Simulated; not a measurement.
## The TiSi2N4 monolayer between two gates

Wanted: Fermi level and gate voltage of the TiSi2N4 monolayer as it is charged.

Program: an electronic-structure code. Level of theory: plane-wave DFT, PBE-D3(BJ), built-in PAW. Results are calculated unless marked as measured.

**1. The structure**

The cell holds 7 atoms: 4 N, 2 Si and 1 Ti. Cell: a = 2.920 Å, b = 2.920 Å, c = 45.043 Å, α = 90.0°, β = 90.0°, γ = 120.0°. Vacuum lies along c.

As a file:

```xyz
7
Lattice="2.9200 0.0000 0.0000 -1.4600 2.5288 0.0000 0.0000 0.0000 45.0425" Properties=species:S:1:pos:R:3
N     0.0000    0.0000   19.0000
Si    0.0000    1.6859   19.4694
N     0.0000    1.6859   21.2194
Ti    0.0000    0.0000   22.5213
N     0.0000    1.6859   23.8231
Si    0.0000    1.6859   25.5731
N     0.0000    0.0000   26.0425
```

**2. Relaxing the slab**

The starting cell is a guess, so the in-plane lattice and the atoms are relaxed first, with the slab cut off from its images along the normal.

The input, input.yaml:

```yaml
crystal:
  lattice:
    - [2.92, 0.0, 0.0]
    - [-1.46, 2.5287941791, 0.0]
    - [0.0, 0.0, 45.0425286479]
  atoms:
    - { symbol: "N", position: [0.0, 0.0, 0.4218235648] }
    - { symbol: Si, position: [0.3333333333, 0.6666666667, 0.4322455436] }
    - { symbol: "N", position: [0.3333333333, 0.6666666667, 0.4710977141] }
    - { symbol: Ti, position: [0.0, 0.0, 0.5] }
    - { symbol: "N", position: [0.3333333333, 0.6666666667, 0.5289022859] }
    - { symbol: Si, position: [0.3333333333, 0.6666666667, 0.5677544564] }
    - { symbol: "N", position: [0.0, 0.0, 0.5781764352] }
  periodic: [true, true, false]
kpoints:
  mp_grid: { grid: [12, 12, 1] }
hamiltonian:
  xc: pbe
  dispersion: d3bj
scf:
  occupations: { method: fermi_dirac, width: 0.05 }
  convergence: { dr2_threshold: 1.0e-09 }
relax:
  f_tol: 0.004
  max_steps: 90
  cell: {}
output:
  write_potential: true
  write_density: true
  volumetric_format: npy
```

Run with:

```sh
> dft run input.yaml --threads 4 --pin off --max-ram 16384MiB --backend cpu --events-out ev --progress --plain --runs-dir out
```

Numbers of over 12 decimals in the logs are rounded to 6 here.

Log:

```text
Warning: relax.cell: scf.convergence.dr2_threshold = 1e-9 eV is looser than the 2.41007176491e-10 eV advised for a relaxation that steers and ends on the stress (1e-10 eV for each atom of the cell: 7, times the square of relax.cell.stress_2d_tol = 0.05 N/m over 17.0 Å (the atoms' height at the walk's start and 5 Å past either face), 2.934e-2 GPa, over a crystal's default 0.05). What an SCF threshold leaves in a stress goes as its square root, and in the free energy as the threshold itself, and one threshold admits the most on a small cell: [figures from the program's tests cut] Set scf.convergence.dr2_threshold to 2.41007176491e-10 eV or tighter. [rest of the remark cut]
Engine: dft, x86_64-unknown-linux-gnu
Pseudopotentials: kind: paw
Pseudopotential: N, paw, valence charge 5, recommended cutoff 420 eV (normal), N.paw
Pseudopotential: Si, paw, valence charge 4, recommended cutoff 420 eV (normal), Si.paw
Pseudopotential: Ti, paw, valence charge 12, recommended cutoff 420 eV (normal), Ti.paw
Functional definition: PBE
  parameter kappa = 0.804
  parameter beta = 0.066725
  exchange = pbe_x(kappa = kappa, mu = beta*pi^2/3)
  correlation = pbe_c(beta = beta)
Crystal: 7 atoms, lattice volume = 332.598 Å³
Basis set: ecut = 420 eV, 6463 PW (Γ), exchange–correlation on 40×40×640 points (8 copies of the dense FFT grid, shifted against one another)
Bands: 27, of which v1, the nominal top of the filled ones, is band 20 counted from 1 (19 counted from 0)
Symmetry: 12 space group operations
Space group: P-6m2 (ITA 187), of the structure as read, at distance tolerance 6.9e-5 Å
k-points: 19 of 144 (time reversal used)
Non-local potential: N, projectors of the file, l = 0: 2, l = 1: 2, l = 2: 1
Non-local potential: Si, projectors of the file, l = 0: 2, l = 1: 2, l = 2: 2
Non-local potential: Ti, projectors of the file, l = 0: 3, l = 1: 2, l = 2: 3, l = 3: 1
PAW form: soft (Blöchl's): semilocal exchange-correlation on the pseudo side does not see the compensation charge
PAW one-centre angular grid: N, 110 points (default); XC on 64 Gauss nodes
PAW one-centre angular grid: Si, 110 points (default); XC on 64 Gauss nodes
PAW one-centre angular grid: Ti, 590 points (default); XC on 64 Gauss nodes
Initial density: superposition of atomic densities (neutral atoms: chi_scale 0, normalization atom), corrected by the library's trained network
Initial wavefunctions: pseudopotential atomic-orbital guess
Functional: x = pbe(κ = 0.804, μ = 0.219515), c = pbe(β = 0.066725)
SCF iter   1: F=—  HF=-5315.805903 eV  |F-HF|=—  |Δ(HF+E_count)|=         —  Δρ=2.66e-3  dr2=7.90e-2  ethr=1.77e-3  ⟨swp⟩=12.1  Hψ=4062  notcnv=0  defer=19
preconditioner: auto → Resta (q_TF=auto, 1.917 Å⁻¹)  ε∞=2.2  [insulator: Δε(μ)=1.119 eV  Ē_g=10.640 eV  σ=0.050 eV  W_gap=1.00  n_scr=26 (ndim 8)  ℏωp=11.5 eV  f_vac=0.764  D(μ)=0.00/eV (n_scr^D=0)  ε∞_Penn≈2.2  vacuum switching on, ρ_ref=8.2e-3 e/Å³]
SCF iter   2: F=—  HF=-5315.810982 eV  |F-HF|=—  |Δ(HF+E_count)|=   5.08e-3  Δρ=4.47e-3  dr2=1.13e-1  ethr=1.97e-4  ⟨swp⟩=4.4  Hψ=1284  notcnv=0  defer=34
SCF iter   3: F=—  HF=-5315.798121 eV  |F-HF|=—  |Δ(HF+E_count)|=   1.29e-2  Δρ=1.23e-3  dr2=6.51e-3  ethr=1.97e-4  ⟨swp⟩=2.5  Hψ=652  notcnv=0  defer=34
SCF iter   4: F=—  HF=-5315.800577 eV  |F-HF|=—  |Δ(HF+E_count)|=   2.46e-3  Δρ=5.46e-4  dr2=1.24e-3  ethr=1.63e-5  ⟨swp⟩=3.5  Hψ=1114  notcnv=0  defer=34
SCF iter   5: F=—  HF=-5315.800892 eV  |F-HF|=—  |Δ(HF+E_count)|=   3.15e-4  Δρ=1.60e-4  dr2=8.66e-5  ethr=3.11e-6  ⟨swp⟩=2.8  Hψ=879  notcnv=0  defer=34
SCF iter   6: F=—  HF=-5315.800711 eV  |F-HF|=—  |Δ(HF+E_count)|=   1.81e-4  Δρ=6.13e-5  dr2=1.74e-5  ethr=2.17e-7  ⟨swp⟩=3.4  Hψ=1131  notcnv=0  defer=34
SCF iter   7: F=—  HF=-5315.800713 eV  |F-HF|=—  |Δ(HF+E_count)|=   2.29e-6  Δρ=3.30e-5  dr2=3.80e-6  ethr=4.36e-8  ⟨swp⟩=3.0  Hψ=927  notcnv=0  defer=34
SCF iter   8: F=—  HF=-5315.800756 eV  |F-HF|=—  |Δ(HF+E_count)|=   4.26e-5  Δρ=7.38e-6  dr2=2.15e-7  ethr=9.49e-9  ⟨swp⟩=3.0  Hψ=927  notcnv=0  defer=34
SCF iter   9: F=—  HF=-5315.800756 eV  |F-HF|=—  |Δ(HF+E_count)|=   9.18e-8  Δρ=1.71e-6  dr2=8.08e-9  ethr=5.38e-10  ⟨swp⟩=3.2  Hψ=1089  notcnv=0  defer=34
SCF iter  10: F=-5315.800756 eV  HF=-5315.800756 eV  |F-HF|=8.37e-11  |Δ(HF+E_count)|=   4.09e-9  Δρ=2.40e-7  dr2=1.67e-10  ethr=2.50e-12  ⟨swp⟩=10.4  Hψ=4648  notcnv=0
SCF 1 converged in 10 iterations: F = -5315.800756 eV  dr2 = 1.67e-10
  greatest PAW one-centre occupation: 0.999 electrons in one spin orbital (limit 2), on the Ti atom at site 3 (counted from 0), in its partial waves of l = 0
relax step   1: F+E_penalty+E_count = -5315.80075618 eV  Δ(F+E_penalty+E_count) = +0.000e0 eV  max|allowed force component| = 2.566e0 eV/Å  Δτ_max = 0.0000 Å  P = -0.630 N/m  Ω = 332.598 Å³  fix = [c, alpha, beta]  reactions: c -0.000 N/m  (10 SCF iters, accepted)
Crystal: 7 atoms, lattice volume = 336.297 Å³
Basis set: ecut = 420 eV, 6475 PW (Γ), exchange–correlation on 40×40×640 points (8 copies of the dense FFT grid, shifted against one another)
Initial density: handed on by an earlier stage of this run
Initial wavefunctions: those handed on with the density
iter 1 solved again at ethr=2.39e-3 eV; its pass at ethr=3.10e-3 eV (dr2=9.54e-1 eV) is discarded
SCF iter   1: F=—  HF=-5316.356585 eV  |F-HF|=—  |Δ(HF+E_count)|=         —  Δρ=1.61e-2  dr2=9.58e-1  ethr=2.39e-3  ⟨swp⟩=1.8  Hψ=4139  notcnv=0
preconditioner: auto → Resta (q_TF=auto, 1.913 Å⁻¹)  ε∞=2.1  [insulator: Δε(μ)=1.194 eV  Ē_g=10.846 eV  σ=0.050 eV  W_gap=1.00  n_scr=26 (ndim 8)  ℏωp=11.5 eV  f_vac=0.777  D(μ)=0.00/eV (n_scr^D=0)  ε∞_Penn≈2.1  vacuum switching on, ρ_ref=8.5e-3 e/Å³]
SCF iter   2: F=—  HF=-5316.196893 eV  |F-HF|=—  |Δ(HF+E_count)|=   1.60e-1  Δρ=8.04e-3  dr2=2.95e-1  ethr=2.39e-3  ⟨swp⟩=4.2  Hψ=1132  notcnv=0  defer=3
SCF iter   3: F=—  HF=-5316.177379 eV  |F-HF|=—  |Δ(HF+E_count)|=   1.95e-2  Δρ=6.93e-3  dr2=1.96e-1  ethr=7.37e-4  ⟨swp⟩=5.1  Hψ=1446  notcnv=0  defer=33
SCF iter   4: F=—  HF=-5316.153616 eV  |F-HF|=—  |Δ(HF+E_count)|=   2.38e-2  Δρ=2.68e-3  dr2=2.04e-2  ethr=4.90e-4  ⟨swp⟩=3.6  Hψ=1028  notcnv=0  defer=33
SCF iter   5: F=—  HF=-5316.152154 eV  |F-HF|=—  |Δ(HF+E_count)|=   1.46e-3  Δρ=7.42e-4  dr2=8.15e-4  ethr=5.10e-5  ⟨swp⟩=3.2  Hψ=1059  notcnv=0  defer=33
SCF iter   6: F=—  HF=-5316.152425 eV  |F-HF|=—  |Δ(HF+E_count)|=   2.71e-4  Δρ=2.36e-4  dr2=9.95e-5  ethr=2.04e-6  ⟨swp⟩=3.1  Hψ=1003  notcnv=0  defer=33
SCF iter   7: F=—  HF=-5316.152298 eV  |F-HF|=—  |Δ(HF+E_count)|=   1.27e-4  Δρ=4.03e-5  dr2=4.32e-6  ethr=2.49e-7  ⟨swp⟩=3.2  Hψ=1047  notcnv=0  defer=33
[...]
SCF iter   8: F=—  HF=-5316.211766 eV  |F-HF|=—  |Δ(HF+E_count)|=   4.74e-5  Δρ=4.80e-6  dr2=6.91e-8  ethr=1.65e-9  ⟨swp⟩=3.2  Hψ=1065  notcnv=0  defer=33
SCF iter   9: F=—  HF=-5316.211766 eV  |F-HF|=—  |Δ(HF+E_count)|=   1.03e-8  Δρ=1.18e-6  dr2=3.13e-9  ethr=1.73e-10  ⟨swp⟩=3.7  Hψ=1183  notcnv=0  defer=33
SCF iter  10: F=-5316.211766 eV  HF=-5316.211766 eV  |F-HF|=1.18e-11  |Δ(HF+E_count)|=   1.18e-9  Δρ=2.07e-7  dr2=1.16e-10  ethr=2.50e-12  ⟨swp⟩=12.2  Hψ=4126  notcnv=0
SCF 3 converged in 10 iterations: F = -5316.211766 eV  dr2 = 1.16e-10
relax step   3: F+E_penalty+E_count = -5316.21176575 eV  Δ(F+E_penalty+E_count) = -5.941e-2 eV  max|allowed force component| = 1.631e-1 eV/Å  Δτ_max = 0.0712 Å  P = +0.128 N/m  Ω = 332.895 Å³  energy of the carried Pulay correction = -1.909e-4 eV  fix = [c, alpha, beta]  reactions: c +0.000 N/m  (10 SCF iters, accepted)
[...]
relax step   4: F+E_penalty+E_count = -5316.21401179 eV  Δ(F+E_penalty+E_count) = -2.246e-3 eV  max|allowed force component| = 6.520e-2 eV/Å  Δτ_max = 0.0054 Å  P = +0.353 N/m  Ω = 332.600 Å³  energy of the carried Pulay correction = -1.487e-6 eV  fix = [c, alpha, beta]  reactions: c +0.000 N/m  (8 SCF iters, accepted)
[...]
relax step   5: F+E_penalty+E_count = -5316.21396546 eV  Δ(F+E_penalty+E_count) = +4.632e-5 eV  max|allowed force component| = 4.735e-2 eV/Å  Δτ_max = 0.0022 Å  P = -0.135 N/m  Ω = 332.956 Å³  energy of the carried Pulay correction = -2.302e-4 eV  fix = [c, alpha, beta]  reactions: c -0.000 N/m  (9 SCF iters, accepted)
[...]
relax step   6: F+E_penalty+E_count = -5316.21410207 eV  Δ(F+E_penalty+E_count) = -1.366e-4 eV  max|allowed force component| = 2.130e-4 eV/Å  Δτ_max = 0.0009 Å  P = -0.000 N/m  Ω = 332.849 Å³  energy of the carried Pulay correction = -1.615e-4 eV  fix = [c, alpha, beta]  reactions: c -0.000 N/m  (8 SCF iters, accepted)
Initial wavefunctions: pseudopotential atomic-orbital guess (no wavefunctions were taken with the density)
iter 1 solved again at ethr=2.20e-7 eV; its pass at ethr=3.10e-3 eV (dr2=8.82e-5 eV) is discarded
SCF iter   1: F=—  HF=-5316.214395 eV  |F-HF|=—  |Δ(HF+E_count)|=         —  Δρ=6.47e-6  dr2=2.18e-8  ethr=2.20e-7  ⟨swp⟩=6.6  Hψ=6835  notcnv=0
eigensolver tolerance schedule: the retry pair's looser diagonalisation over-reported the residual by 4036.48 of it (diagonalisation noise at 0.40 of the residual, at the tolerance the schedule requests for it); recorded, not acted on — ethr = c·dr2/N_el stays at c = 1.0e-1
preconditioner: auto → Resta (q_TF=auto, 1.917 Å⁻¹)  ε∞=2.1  [insulator: Δε(μ)=1.369 eV  Ē_g=10.867 eV  σ=0.050 eV  W_gap=1.00  n_scr=26 (ndim 8)  ℏωp=11.5 eV  f_vac=0.769  D(μ)=0.00/eV (n_scr^D=0)  ε∞_Penn≈2.1  vacuum switching on, ρ_ref=8.6e-3 e/Å³]
SCF iter   2: F=—  HF=-5316.214270 eV  |F-HF|=—  |Δ(HF+E_count)|=   1.25e-4  Δρ=3.31e-6  dr2=1.20e-8  ethr=5.46e-11  ⟨swp⟩=6.0  Hψ=2001  notcnv=0
SCF iter   3: F=—  HF=-5316.214277 eV  |F-HF|=—  |Δ(HF+E_count)|=   6.98e-6  Δρ=2.38e-6  dr2=2.93e-9  ethr=3.01e-11  ⟨swp⟩=2.6  Hψ=782  notcnv=0
SCF iter   4: F=—  HF=-5316.214290 eV  |F-HF|=—  |Δ(HF+E_count)|=   1.24e-5  Δρ=8.78e-7  dr2=3.91e-9  ethr=7.32e-12  ⟨swp⟩=3.9  Hψ=1162  notcnv=0
SCF iter   5: F=-5316.214292 eV  HF=-5316.214291 eV  |F-HF|=4.02e-7  |Δ(HF+E_count)|=   1.50e-6  Δρ=3.73e-7  dr2=7.27e-10  ethr=2.50e-12  ⟨swp⟩=15.4  Hψ=4936  notcnv=0
SCF 7 converged in 5 iterations: F = -5316.214292 eV  dr2 = 7.27e-10
relax step   7: F+E_penalty+E_count = -5316.21429167 eV  Δ(F+E_penalty+E_count) = -1.896e-4 eV  max|allowed force component| = 1.594e-4 eV/Å  Δτ_max = 0.0000 Å  P = +0.008 N/m  Ω = 332.849 Å³  fix = [c, alpha, beta]  reactions: c +0.000 N/m  stress off target by 7.93e-3 N/m on what of the cell is left free  SCF on the basis re-selected at this cell (its energy is not comparable with the rows above)  (5 SCF iters)
basis re-selected at this cell: Δ(F+E_penalty+E_count) = -1.896e-4 eV, ΔP = +0.008 N/m vs the last step (what re-selecting the basis moved, of the pressure what is left beyond the Pulay correction that the steps carried, after the strain that the cell walked since its last selection, with what the two solves' SCF thresholds leave and, on support functions, any second-order correction that the steps lacked; it is no m [...]
WARN: The output density's exchange-correlation potential varies sharply where the density is thin. Do not read a vacuum level from v_tot or v_xc, or from such a field of the output density. On a cell that repeats whose density bears no net charge and no dipole along the vacuum's axis use v_es (v_loc + v_h of the components); under efield.dipole_correction with no amplitude use v_es + v_field, which holds any externa [...]
SCF converged after 5 iterations
Free energy (F): -5316.214292 eV
Harris-Foulkes:  -5316.214291 eV  (|F-HF|=4.02e-7)
Internal energy: -5316.214291 eV  (E = F + TS)
E sigma→0 (E₀):  -5316.214292 eV
Entropy (-TS):   -0.000000 eV (-0.000 meV/atom)
Fermi energy:    -6.023915 eV
--- Per-component energies (eV) ---
  E_band       = -772.758388
  E_kinetic    = 897.102040
  E_local      = -170954.267256  (includes V_loc(G=0)·N_el)
  E_nonlocal   = 235.041928
  E_hartree    = 84915.125922
  E_xc         = -454.662074
  E_vxc        = -529.716017  (∫ρ·V_xc dr)
  E_paw        = -2581.873877  (= ΣΔE_a)
  E_vpaw       = -251.170360  (= ΣTr[D̂ρ^β])
  E_aug_tail   = 0.000528  (compensation charges beyond the density's cutoff)
  E_ewald      = 82629.109228
  E_disp       = -1.790730  (pairwise vdW)
  E_smearing   = -0.000000  (= −TS)
  E_closure    = 0.000000  (closes the sum)
  Σ components = -5316.214292   (vs F -5316.214292, Δ=0.00e0)
--- Forces (eV/Å), atoms counted from 1 ---
  atom   1  N     -0.00000000     0.00000000     0.00011335
  atom   2  Si     0.00000000    -0.00000000     0.00008783
  atom   3  N     -0.00000000     0.00000000    -0.00015939
  atom   4  Ti    -0.00000000     0.00000000    -0.00000000
  atom   5  N     -0.00000000     0.00000000     0.00015939
  atom   6  Si     0.00000000    -0.00000000    -0.00008783
  atom   7  N     -0.00000000     0.00000000    -0.00011335
  max |Σ_I F_I| component: 1.11e-16 eV/Å
--- 2D stress c σ (N/m, compression-positive) ---
        0.007928      -0.000000       0.000000
       -0.000000       0.007928       0.000000
        0.000000       0.000000       0.000000
  P = ½ c Tr σ = 0.0079 N/m
--- Band table (eV; the first three rows and the last of 19) ---
  k-point 0: bands = [... 16 lower, -8.3865, -7.2488, -7.1111, -7.1111, -4.2761, -2.2195, -2.2195, -2.1129, ... 3 higher]
  k-point 1: bands = [... 16 lower, -8.2986, -7.3904, -7.2335, -7.0508, -4.3383, -2.3315, -2.3185, -2.1537, ... 3 higher]
  k-point 2: bands = [... 16 lower, -8.0622, -7.7258, -7.5383, -7.1164, -4.6535, -2.4092, -2.3310, -2.2607, ... 3 higher]
  k-point 18: bands = [... 16 lower, -9.3766, -9.0046, -7.3025, -6.6487, -4.8110, -3.3136, -1.9810, -1.5773, ... 3 higher]
  the weakly bound empty levels are not read free of the cell's end (no_gap_told)
--- Relaxed structure (6 steps of the walk, 6 accepted, 1 SCFs on fresh bases) ---
  F+E_penalty+E_count = -5316.21429167 eV   max|allowed force component| = 1.594e-4 eV/Å   (the final SCF, on the basis selected at the relaxed cell)
  cell:  # Å, volume = 332.8492 Å³
    - [2.921104, 0.0, 0.0]
    - [-1.460552, 2.529751, 0.0]
    - [0.0, 0.0, 45.0425286479]
  atoms:
    - { symbol: N, position: [1.0573552618554984e-17, -5.1357255561990634e-17, 0.423708] }
    - { symbol: Si, position: [0.333333, 0.666667, 0.435146] }
    - { symbol: N, position: [0.333333, 0.666667, 0.473916] }
    - { symbol: Ti, position: [1.0573552618554996e-17, -5.135725556199062e-17, 0.5] }
    - { symbol: N, position: [0.333333, 0.666667, 0.526084] }
    - { symbol: Si, position: [0.333333, 0.666667, 0.564854] }
    - { symbol: N, position: [1.0573552618554984e-17, -5.1357255561990634e-17, 0.576292] }
```

Elapsed: 15 s, on 4 threads of Intel Xeon Platinum 8559C (Emerald Rapids), shared host; peak memory 0.76 GiB; 56 s of CPU time.

Step by step:

```csv
step,energy less that of the first step (eV),largest force component (eV/Å),volume (Å³)
1,0.0000,2.5658,332.60
2,-0.3516,0.9391,336.30
3,-0.4110,0.1631,332.89
4,-0.4133,0.0652,332.60
5,-0.4132,0.0473,332.96
6,-0.4133,0.0002,332.85
7*,-0.4135,0.0002,332.85
```

Relaxation steps marked * repeat the geometry before them on a plane-wave basis chosen anew for their cell, so energy and pressure can jump there.

Forces are held to the 12 operations that the run works with; a distortion that breaks them can't arise in this run.

| cell as run | before | after | change |
| --- | --- | --- | --- |
| a (Å) | 2.920 | 2.921 | +0.0 % |
| b (Å) | 2.920 | 2.921 | +0.0 % |

The atoms that moved most (Å, along periodic axes as changes of fractional coordinates times the final cell, across vacuum about the mean position):

| atom | dx | dy | dz | length |
| --- | --- | --- | --- | --- |
| Si6 | 0.000 | 0.000 | -0.131 | 0.131 |
| Si2 | 0.000 | 0.000 | 0.131 | 0.131 |
| N5 | 0.000 | 0.000 | -0.127 | 0.127 |
| N3 | 0.000 | 0.000 | 0.127 | 0.127 |
| N1 | 0.000 | 0.000 | 0.085 | 0.085 |
| N7 | 0.000 | 0.000 | -0.085 | 0.085 |

The relaxed structure:

```xyz
7
Lattice="2.9211 0.0000 0.0000 -1.4606 2.5298 0.0000 0.0000 0.0000 45.0425" Properties=species:S:1:pos:R:3
N     0.0000    0.0000   19.0849
Si    0.0000    1.6865   19.6001
N     0.0000    1.6865   21.3464
Ti    0.0000    0.0000   22.5213
N     0.0000    1.6865   23.6962
Si    0.0000    1.6865   25.4425
N     0.0000    0.0000   25.9577
```

The lattice constant a goes from 2.920 to 2.921 Å.

(Part 1 of 4 ends here.)

[Logs are printed without paths, hosts, clocks, repeated set-up lines and the standing remarks that a program may print on its own settings, such as how far it seeks lower states.]

[Hosts, paths, dates, database ids (printed as entryN), source tags and the programs' standing remarks are cut or masked in the printed files.]

[Maps of the electrostatic potential energy from the program leave out the sawtooth potential of an applied field or a dipole correction, so their vacuum need not be flat; planar profiles and work functions include it.]
